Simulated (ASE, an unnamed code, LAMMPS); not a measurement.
**How settings change the result for Σ13 (111) twist boundary in Si (156 atoms)**

Aim: see how far forces, energy and pressure of Σ13 (111) twist boundary in Si (156 atoms) move when the settings change, and what each change costs. A setting counts as converged where the r.m.s. difference of forces stays under 1 % of the r.m.s. force.

Calculated with the unnamed code; Kohn-Sham DFT, PBE, PAW (set soft_2), plane waves.

## 1. The starting structure

The cell holds 156 atoms: 156 Si. Cell: a = 13.846 Å, b = 13.846 Å, c = 18.565 Å, α = 90.0°, β = 90.0°, γ = 120.0°. It derives from Si (diamond-structure). Diamond-structure Si (a = 5.431 Å); two grains turned against each other by 27.80 deg about [111]; 1 x 1 coincidence cells, 1 lattice periods a grain, two boundaries a cell, upper grain shifted by [0.67, 0.586] of the boundary cell and opened by 0 Å, one atom of each pair nearer than 1.293 Å removed; annealed from 600 K for 3 ps and minimised with a classical potential (one cell length free). Regions: lower grain, 78 atoms (78 Si); upper grain, 78 atoms (78 Si).

Before any run, some limits are plain. The host structure and its lattice constant were typed by rule, without a check against the phase diagram. Only the Γ point is sampled, in a cell whose shortest periodic width is 12 Å.

## 2. How the cell was made

A classical potential prepares the built cell, by minimisation and a short run of dynamics.

This step: classical potential: Stillinger-Weber (Stillinger and Weber, Phys. Rev. B 31, 5262 (1985)) (LAMMPS stable Jul 2025 - Update 4).

The input, in.lammps:

```
units metal
atom_style atomic
boundary p p p
atom_modify map array
read_data structure.data
pair_style sw
pair_coeff * * Si.sw Si
thermo_style custom step temp pe press lx ly lz fmax
thermo 200
timestep 0.001
velocity all create 600 50011 dist gaussian
fix md all nvt temp 600 10 0.1
run 3000
unfix md
min_style cg
minimize 0 1e-4 3000 30000
fix box all box/relax z 0.0 vmax 0.001
minimize 0 1e-4 3000 30000
unfix box
minimize 0 1e-4 2000 20000
write_data relaxed.data nocoeff
```

The run is started by

```bash
> lmp -in in.lammps -log log.lammps -screen none -nocite
```

Numbers of over 12 decimals in the logs are rounded to 6 here.

What it wrote:

```text
LAMMPS (22 Jul 2025 - Update 4)
  156 atoms
   Step          Temp          PotEng         Press            Lx             Ly             Lz            Fmax     
         0   600           -654.30387     -17751.049      13.846387      11.991323      18.813536      2.5379928    
       200   548.0946      -651.09863     -4085.6678      13.846387      11.991323      18.813536      2.6738056    
       400   496.49009     -651.7921      -1161.1443      13.846387      11.991323      18.813536      3.2988743    
       600   527.77404     -653.84459     -5152.3536      13.846387      11.991323      18.813536      2.6263636    
       800   445.35686     -654.13837     -10107.624      13.846387      11.991323      18.813536      2.517342     
      1000   440.74306     -655.17751     -4883.9166      13.846387      11.991323      18.813536      2.3839848    
      1200   356.3617      -655.17454     -6902.5816      13.846387      11.991323      18.813536      2.3977625    
[... 26 lines left out ...]
425 steps with 156 atoms
Minimization stats:
  Stopping criterion = force tolerance
  Energy initial, next-to-last, final = 
     -663.372467396475  -663.688207163591  -663.688207163597
  Force two-norm initial, final = 47.276795 9.7140198e-05
  Force max component initial, final = 47.276795 5.083568e-05
  Iterations, force evaluations = 425 838
   Step          Temp          PotEng         Press            Lx             Ly             Lz            Fmax     
      3504   38.47911      -663.68821      3592.9759      13.846387      11.991323      18.564737      1.2104933e-05
      3505   38.47911      -663.68821      3592.9896      13.846387      11.991323      18.564737      7.4888245e-06
1 steps with 156 atoms
Minimization stats:
  Stopping criterion = force tolerance
  Energy initial, next-to-last, final = 
     -663.688207163597  -663.688207163597  -663.688207163818
  Force two-norm initial, final = 8.2776517e-05 6.4374583e-05
  Force max component initial, final = 1.2104933e-05 7.4888245e-06
  Iterations, force evaluations = 1 2
```

## 3. Plane-wave single point

The first run fixes the reference, at a cutoff of 420 eV.

The input, input.yaml:

```yaml
crystal:
  lattice:
    - [13.84639, 0.0, 0.0]
    - [-6.92319, 11.99132, 0.0]
    - [0.0, 0.0, 18.56474]
  atoms:
    - { symbol: Si, position: [0.92241, 0.67744, 0.44147] }
    - { symbol: Si, position: [0.92318, 0.67715, 0.0634] }
    - { symbol: Si, position: [0.82374, 0.37039, 0.44999] }
    - { symbol: Si, position: [0.82452, 0.3701, 0.07192] }
    - { symbol: Si, position: [0.9627, 0.54611, 0.11223] }
    - { symbol: Si, position: [0.96433, 0.54839, 0.23846] }
    - { symbol: Si, position: [0.7698, 0.07349, 0.44999] }
    - { symbol: Si, position: [0.76874, 0.07271, 0.07192] }
    - { symbol: Si, position: [0.88619, 0.24995, 0.11534] }
    - { symbol: Si, position: [0.88808, 0.2459, 0.24128] }
    - { symbol: Si, position: [0.93971, 0.11463, 0.27492] }
    - { symbol: Si, position: [0.94037, 0.11301, 0.40115] }
    - { symbol: Si, position: [0.6868, 0.74609, 0.44799] }
    - { symbol: Si, position: [0.67496, 0.76261, 0.06091] }
    - { symbol: Si, position: [0.80656, 0.93453, 0.11223] }
    - { symbol: Si, position: [0.80722, 0.93291, 0.23846] }
    - { symbol: Si, position: [0.6123, 0.46111, 0.45248] }
    - { symbol: Si, position: [0.59578, 0.43275, 0.06539] }
    - { symbol: Si, position: [0.73378, 0.62523, 0.09297] }
    - { symbol: Si, position: [0.73134, 0.62448, 0.22514] }
    - { symbol: Si, position: [0.85884, 0.80163, 0.2721] }
    - { symbol: Si, position: [0.86073, 0.79759, 0.39804] }
    - { symbol: Si, position: [0.52684, 0.12743, 0.44999] }
    - { symbol: Si, position: [0.52713, 0.1285, 0.07192] }
    - { symbol: Si, position: [0.64728, 0.31032, 0.11534] }
    - { symbol: Si, position: [0.65133, 0.31625, 0.24128] }
    - { symbol: Si, position: [0.7826, 0.49915, 0.27492] }
    - { symbol: Si, position: [0.78422, 0.50143, 0.40115] }
    - { symbol: Si, position: [0.58691, 0.01104, 0.11534] }
    - { symbol: Si, position: [0.58098, 0.00915, 0.24128] }
    - { symbol: Si, position: [0.70679, 0.19044, 0.28104] }
    - { symbol: Si, position: [0.70679, 0.19044, 0.40613] }
    [... 118 atom lines left out ...]
    - { symbol: Si, position: [0.73378, 0.78262, 0.59297] }
    - { symbol: Si, position: [0.73134, 0.78094, 0.72514] }
    - { symbol: Si, position: [0.7826, 0.95752, 0.77492] }
    - { symbol: Si, position: [0.78422, 0.95686, 0.90115] }
    - { symbol: Si, position: [0.85884, 0.73129, 0.7721] }
    - { symbol: Si, position: [0.86073, 0.73722, 0.89804] }
kpoints:
  mp_grid: { grid: [1, 1, 1] }
hamiltonian:
  xc: pbe
scf:
  occupations: { method: fermi_dirac, width: 0.05 }
output:
  forces: true
  stress: true
  populations: true
  dos:
    method: { smearing: { sigma: 0.08 } }
    de: 0.1
    projected:
      site_lists:
        Si: [Si]
        lower_grain: [0, 1, 2, 3, 4, 5, 6, 7, 8, 9, 10, 11, 12, 13, 14, 15, 16, 17, 18, 19, 20, 21, 22, 23, 24, 25, 26, 27, 28, 29, 30, 31, 32, 33, 34, 35, 36, 37, 38, 39, 40, 41, 42, 43, 44, 45, 46, 47, 48, 49, 50, 51, 52, 53, 54, 55, 56, 57, 58, 59, 60, 61, 62, 63, 64, 65, 66, 67, 68, 69, 70, 71, 72, 73, 74, 75, 76, 77]
        upper_grain: [78, 79, 80, 81, 82, 83, 84, 85, 86, 87, 88, 89, 90, 91, 92, 93, 94, 95, 96, 97, 98, 99, 100, 101, 102, 103, 104, 105, 106, 107, 108, 109, 110, 111, 112, 113, 114, 115, 116, 117, 118, 119, 120, 121, 122, 123, 124, 125, 126, 127, 128, 129, 130, 131, 132, 133, 134, 135, 136, 137, 138, 139, 140, 141, 142, 143, 144, 145, 146, 147, 148, 149, 150, 151, 152, 153, 154, 155]
  eigenvalues: true
  write_density: true
  write_potential: true
  volumetric_format: npy
```

The run is started by

```bash
> dft run input.yaml --threads 8 --pin off --max-ram 15872MiB --backend cpu --events-out ev --progress --plain --runs-dir out
```

What it wrote:

```text
Warning: the atoms were moved onto the symmetric positions of the space group found under crystal.symmetry.tolerance 1.0e-5 (fractional; no operation is sought that the atoms, as they stand in a round, miss by more than twice it, and no atom is moved by as much as it), and the run uses the moved positions. [...]
Engine: dft, x86_64-unknown-linux-gnu
Pseudopotentials: kind: paw
Pseudopotential: Si, paw, valence charge 4, recommended cutoff 420 eV (normal), Si.paw
[... 5 lines on functional and potentials left out ...]
Crystal: 156 atoms, lattice volume = 3082.424 Å³
Basis set: ecut = 420 eV, 60225 PW (Γ), exchange–correlation on 192×192×250 points (8 copies of the dense FFT grid, shifted against one another)
Bands: 468, of which v1, the nominal top of the filled ones, is band 312 counted from 1 (311 counted from 0)
Symmetry: 12 space group operations
Space group: P-3c1 (ITA 165), of the structure as read, at distance tolerance 1.5e-4 Å
k-points: 1
[... 3 lines on functional and potentials left out ...]
Initial density: superposition of atomic densities (neutral atoms: chi_scale 0, normalization atom), corrected by the library's trained network
Initial wavefunctions: pseudopotential atomic-orbital guess
Functional: x = pbe(κ = 0.804, μ = 0.219515), c = pbe(β = 0.066725)
SCF iter   1: F=—  HF=-99164.675344 eV  |F-HF|=—  |Δ(HF+E_count)|=         —  Δρ=2.35e-3  dr2=4.40e-1  ethr=1.77e-3  ⟨swp⟩=6.0  Hψ=2159  notcnv=0  defer=83
preconditioner: auto → Resta (q_TF=auto, 2.091 Å⁻¹)  ε∞=5.7  [insulator: Δε(μ)=0.182 eV  Ē_g=7.683 eV  σ=0.050 eV  W_gap=0.71  n_scr=474 (ndim 8)  ℏωp=16.7 eV  f_vac=0.000  D(μ)=31.08/eV (n_scr^D=108)  ε∞_Penn≈5.7]
SCF iter   2: F=—  HF=-99164.637387 eV  |F-HF|=—  |Δ(HF+E_count)|=   3.80e-2  Δρ=1.29e-3  dr2=9.77e-2  ethr=7.05e-5  ⟨swp⟩=2.0  Hψ=543  notcnv=0  defer=105
SCF iter   3: F=—  HF=-99164.628961 eV  |F-HF|=—  |Δ(HF+E_count)|=   8.43e-3  Δρ=2.13e-4  dr2=2.11e-3  ethr=1.57e-5  ⟨swp⟩=3.0  Hψ=728  notcnv=0  defer=105
SCF iter   4: F=—  HF=-99164.629271 eV  |F-HF|=—  |Δ(HF+E_count)|=   3.10e-4  Δρ=5.40e-5  dr2=1.67e-4  ethr=3.38e-7  ⟨swp⟩=2.0  Hψ=679  notcnv=0  defer=105
SCF iter   5: F=—  HF=-99164.629333 eV  |F-HF|=—  |Δ(HF+E_count)|=   6.19e-5  Δρ=1.43e-5  dr2=1.11e-5  ethr=2.68e-8  ⟨swp⟩=2.0  Hψ=675  notcnv=0  defer=105
SCF iter   6: F=—  HF=-99164.629158 eV  |F-HF|=—  |Δ(HF+E_count)|=   1.75e-4  Δρ=3.14e-6  dr2=4.87e-7  ethr=1.78e-9  ⟨swp⟩=2.0  Hψ=778  notcnv=0  defer=108
SCF iter   7: F=-99164.629158 eV  HF=-99164.629158 eV  |F-HF|=1.19e-8  |Δ(HF+E_count)|=   4.17e-7  Δρ=6.72e-7  dr2=2.36e-8  ethr=1.60e-11  ⟨swp⟩=19.0  Hψ=4022  notcnv=0
SCF 1 converged in 7 iterations: F = -99164.629158 eV  dr2 = 2.36e-8
  greatest PAW one-centre occupation: 0.653 electrons in one spin orbital (limit 2), on the Si atom at site 148 (counted from 0), in its partial waves of l = 0
SCF converged after 7 iterations
Free energy (F): -99164.629158 eV
Harris-Foulkes:  -99164.629158 eV  (|F-HF|=1.19e-8)
Internal energy: -99164.338010 eV  (E = F + TS)
E sigma→0 (E₀):  -99164.483584 eV
Entropy (-TS):   -0.291148 eV (-1.866 meV/atom)
Fermi energy:    6.662643 eV
--- Per-component energies (eV) ---
  E_band       = 825.360735
  E_kinetic    = 6278.218343
  E_local      = -4023.650686  (includes V_loc(G=0)·N_el)
  E_nonlocal   = 4041.724361
  E_hartree    = 1095.315974
  E_xc         = -8602.503990
  E_vxc        = -7283.140320  (∫ρ·V_xc dr)
  E_paw        = -79985.628916  (= ΣΔE_a)
  E_vpaw       = -378.425228  (= ΣTr[D̂ρ^β])
  E_aug_tail   = 0.000962  (compensation charges beyond the density's cutoff)
  E_ewald      = -17967.814057
  E_smearing   = -0.291148  (= −TS)
  E_closure    = 0.000000  (closes the sum)
  Σ components = -99164.629158   (vs F -99164.629158, Δ=0.00e0)
--- Forces (eV/Å), atoms counted from 1 ---
  atom   1  Si    -0.08399714    -0.09432578     0.14432137
  atom   2  Si    -0.04576700     0.01286247     0.01132172
  atom   3  Si     0.04576700    -0.01286247    -0.01132172
  atom   4  Si     0.08399714     0.09432578    -0.14432137
  atom   5  Si     0.09243000    -0.00968953     0.20849705
  atom   6  Si    -0.03646711    -0.11810575     0.10111594
  atom   7  Si    -0.03402273    -0.03320415    -0.01132172
  atom   8  Si     0.03968995    -0.11990655    -0.14432137
  atom   9  Si     0.08180040     0.11015445     0.02525283
  atom  10  Si    -0.00058677     0.20234423     0.13752352
  atom  11  Si     0.08404903    -0.09063432    -0.10111594
  atom  12  Si     0.05460638     0.07520196    -0.20849705
  atom  13  Si    -0.59652987     0.19579808    -0.02648669
  atom  14  Si     0.15596957    -0.05936214     0.18850547
[...]
atom 155  Si    -0.17494182     0.10168035    -0.13752352
  atom 156  Si    -0.13629676    -0.01576394    -0.02525283
  max |Σ_I F_I| component: 9.40e-16 eV/Å
--- Stress (GPa, compression-positive) ---
        0.106785       0.000000      -0.000000
        0.000000       0.106785      -0.000000
       -0.000000      -0.000000       3.126050
  P = ⅓ Tr σ = 1.1132 GPa (11.132 kbar)
--- Band table (eV) ---
  k-point 0: bands = ["-5.6931", "-5.4215", "-5.1928", "-4.8574", [... 452 levels ...], "10.1520", "10.1705", "10.1705", "10.2464", "10.2464", "10.2539", "10.3494", "10.3578", "10.3578", "10.3587", "10.4147", "10.4147"]
--- Löwdin populations: 156 sites ---
  site symbol       q [e]
     0     Si      3.9798
     1     Si      3.9517
     2     Si      3.9517
[...]
155     Si      3.9432
  spilling = 0.010597 (of n_electrons = 624.000000)
```

It took 27 s on 8 threads of AMD EPYC 7R43, shared host; peak memory 4 GiB.

The program notes that positions were snapped to a detected symmetry.

The run gave:

```
free energy                             : -99164.6292 eV
free energy per atom                    : -635.6707 eV/atom
SCF cycles                              : 7
pressure                                : 1.113 GPa
r.m.s. force component                  : 0.1595 eV/Å
longest force                           : 0.6284 eV/Å
Fermi energy                            : 6.663 eV
levels partly filled by over 2 per cent : 8
spilling of the projection              : 0.0106
```

The r.m.s. force component of 0.16 eV/Å and the pressure of 1.1 GPa set the scale for the differences below.

## 4. Dispersion D4

Semilocal functionals miss long-range dispersion, so a term for it is added. Such a term doesn't depend on the density, so the levels stay.

This step: Kohn-Sham DFT, PBE+D4, PAW (set soft_2), plane waves (unnamed code).

Edit input.yaml of step 3 so:

```diff
@@ -11,2 +11,3 @@
   xc: pbe
+  dispersion: d4
 scf:
@@ -18,3 +19,3 @@
   dos:
-    method: { smearing: { sigma: 0.08 } }
+    method: { smearing: { sigma: 0.1 } }
     de: 0.1
@@ -26,4 +27 @@
   eigenvalues: true
-  write_density: true
-  write_potential: true
-  volumetric_format: npy
```

What it wrote:

```text
[...]
Crystal: 156 atoms, lattice volume = 3082.424 Å³
Basis set: ecut = 420 eV, 60225 PW (Γ), exchange–correlation on 192×192×250 points (8 copies of the dense FFT grid, shifted against one another)
Bands: 468, of which v1, the nominal top of the filled ones, is band 312 counted from 1 (311 counted from 0)
Symmetry: 12 space group operations
[...]
k-points: 1
[...]
SCF iter   1: F=—  HF=-99217.060828 eV  |F-HF|=—  |Δ(HF+E_count)|=         —  Δρ=2.35e-3  dr2=4.40e-1  ethr=1.77e-3  ⟨swp⟩=6.0  Hψ=2159  notcnv=0  defer=83
[...]
SCF iter   6: F=—  HF=-99217.014641 eV  |F-HF|=—  |Δ(HF+E_count)|=   1.75e-4  Δρ=3.14e-6  dr2=4.87e-7  ethr=1.78e-9  ⟨swp⟩=2.0  Hψ=778  notcnv=0  defer=108
SCF iter   7: F=-99217.014641 eV  HF=-99217.014641 eV  |F-HF|=1.19e-8  |Δ(HF+E_count)|=   4.18e-7  Δρ=6.72e-7  dr2=2.35e-8  ethr=1.60e-11  ⟨swp⟩=15.0  Hψ=2969  notcnv=0
WARN: dispersion: an atom stands within reach of a switch of its C6 between two reference coordination numbers of its element: through that C6 alone, e_disp changes by 0.025 eV or more while the distances to its neighbours run over a stretch of 0.05 Å that contains this geometry (sites counted from 0 in the run's list of atoms or, [...]
SCF 1 converged in 7 iterations: F = -99217.014641 eV  dr2 = 2.35e-8
[...]
SCF converged after 7 iterations
Free energy (F): -99217.014641 eV
[...]
Internal energy: -99216.723493 eV  (E = F + TS)
E sigma→0 (E₀):  -99216.869067 eV
Entropy (-TS):   -0.291148 eV (-1.866 meV/atom)
Fermi energy:    6.662643 eV
[...]
Σ components = -99217.014641   (vs F -99217.014641, Δ=0.00e0)
--- Forces (eV/Å), atoms counted from 1 ---
  atom   1  Si    -0.08722986    -0.09137307     0.13905968
  atom   2  Si    -0.04557383     0.01074255     0.01695647
  atom   3  Si     0.04557383    -0.01074255    -0.01695647
  atom   4  Si     0.08722986     0.09137307    -0.13905968
[...]
atom 156  Si    -0.13242014    -0.00841826    -0.02929507
  max |Σ_I F_I| component: 5.76e-16 eV/Å
--- Stress (GPa, compression-positive) ---
       -2.495067      -0.000000       0.000000
       -0.000000      -2.495067       0.000000
        0.000000       0.000000       0.649658
  P = ⅓ Tr σ = -1.4468 GPa (-14.468 kbar)
--- Band table (eV) ---
[...]
--- Löwdin populations: 156 sites ---
  site symbol       q [e]
     0     Si      3.9798
     1     Si      3.9517
     2     Si      3.9517
[...]
155     Si      3.9432
  spilling = 0.010597 (of n_electrons = 624.000000)
```

Run time: 25 s. Hardware: 8 threads; peak memory 4 GiB; 3.1 min of CPU time.

The program notes that the dispersion model switches parameters near this geometry.

Forces differ from the reference by 21 meV/Å r.m.s., 13 % of their size; the pressure by -2.6 GPa. The program warns that the dispersion model switches parameters near this geometry, so part of the change in forces and pressure may be an artefact.

## 5. Cutoff 350 eV

A lower cutoff means fewer plane waves; the question is what that does to the forces. It goes from 420 to 350 eV.

This step: Kohn-Sham DFT, PBE, PAW (set soft_2), plane waves (unnamed code).

Edit input.yaml of step 4 so:

```diff
@@ -11,3 +11,2 @@
   xc: pbe
-  dispersion: d4
 scf:
@@ -19,3 +18,3 @@
   dos:
-    method: { smearing: { sigma: 0.1 } }
+    method: { smearing: { sigma: 0.08 } }
     de: 0.1
@@ -27 +26,3 @@
   eigenvalues: true
+basis:
+  ecutwfc: "350 eV"
```

What it wrote:

```text
[...]
Warning: basis.ecutwfc = 350 eV is below the records' recommended 420 eV, and the density's cutoff is lower with it unless basis.ecutrho_ratio is high enough to keep the records' density cutoff: compare with a run at a higher cutoff
[...]
Crystal: 156 atoms, lattice volume = 3082.424 Å³
Basis set: ecut = 350 eV, 45813 PW (Γ), exchange–correlation on 180×180×240 points (8 copies of the dense FFT grid, shifted against one another)
Bands: 468, of which v1, the nominal top of the filled ones, is band 312 counted from 1 (311 counted from 0)
Symmetry: 12 space group operations
[...]
k-points: 1
[...]
SCF iter   1: F=—  HF=-99164.061670 eV  |F-HF|=—  |Δ(HF+E_count)|=         —  Δρ=2.39e-3  dr2=4.41e-1  ethr=1.77e-3  ⟨swp⟩=6.0  Hψ=2209  notcnv=0  defer=101
[...]
SCF iter   6: F=—  HF=-99164.020867 eV  |F-HF|=—  |Δ(HF+E_count)|=   1.06e-3  Δρ=3.55e-6  dr2=5.64e-7  ethr=2.18e-9  ⟨swp⟩=2.0  Hψ=778  notcnv=0  defer=105
SCF iter   7: F=-99164.020867 eV  HF=-99164.020867 eV  |F-HF|=9.27e-9  |Δ(HF+E_count)|=   5.12e-7  Δρ=7.38e-7  dr2=3.01e-8  ethr=1.60e-11  ⟨swp⟩=13.0  Hψ=3069  notcnv=0
SCF 1 converged in 7 iterations: F = -99164.020867 eV  dr2 = 3.01e-8
[...]
SCF converged after 7 iterations
Free energy (F): -99164.020867 eV
[...]
Internal energy: -99163.729882 eV  (E = F + TS)
E sigma→0 (E₀):  -99163.875375 eV
Entropy (-TS):   -0.290985 eV (-1.865 meV/atom)
Fermi energy:    6.663839 eV
[...]
Σ components = -99164.020867   (vs F -99164.020867, Δ=0.00e0)
--- Forces (eV/Å), atoms counted from 1 ---
  atom   1  Si    -0.08499977    -0.09373543     0.14268072
  atom   2  Si    -0.04554444     0.01293033     0.01221988
  atom   3  Si     0.04554444    -0.01293033    -0.01221988
  atom   4  Si     0.08499977     0.09373543    -0.14268072
[...]
atom 156  Si    -0.13564642    -0.01726637    -0.02486943
  max |Σ_I F_I| component: 5.00e-16 eV/Å
--- Stress (GPa, compression-positive) ---
        0.125053       0.000000      -0.000000
        0.000000       0.125053      -0.000000
       -0.000000      -0.000000       3.141338
  P = ⅓ Tr σ = 1.1305 GPa (11.305 kbar)
--- Band table (eV) ---
[...]
--- Löwdin populations: 156 sites ---
  site symbol       q [e]
     0     Si      3.9798
     1     Si      3.9518
     2     Si      3.9518
[...]
155     Si      3.9432
  spilling = 0.010589 (of n_electrons = 624.000000)
```

It took 20 s on 8 threads; peak memory 3.3 GiB.

The program notes that the cutoff lies under the one recommended for these potentials.

Forces differ from the reference by 0.72 meV/Å r.m.s., 0.45 % of their size, within a tolerance of 1 %; the energy by +3.9 meV/atom.

(Continued in part 2 of 3.)

[Logs are printed without paths, hosts, clocks, repeated set-up lines and the standing remarks that a program may print on its own settings, such as how far it seeks lower states.]

[Hosts, paths, dates, database ids (printed as entryN), source tags and the programs' standing remarks are cut or masked in the printed files.]
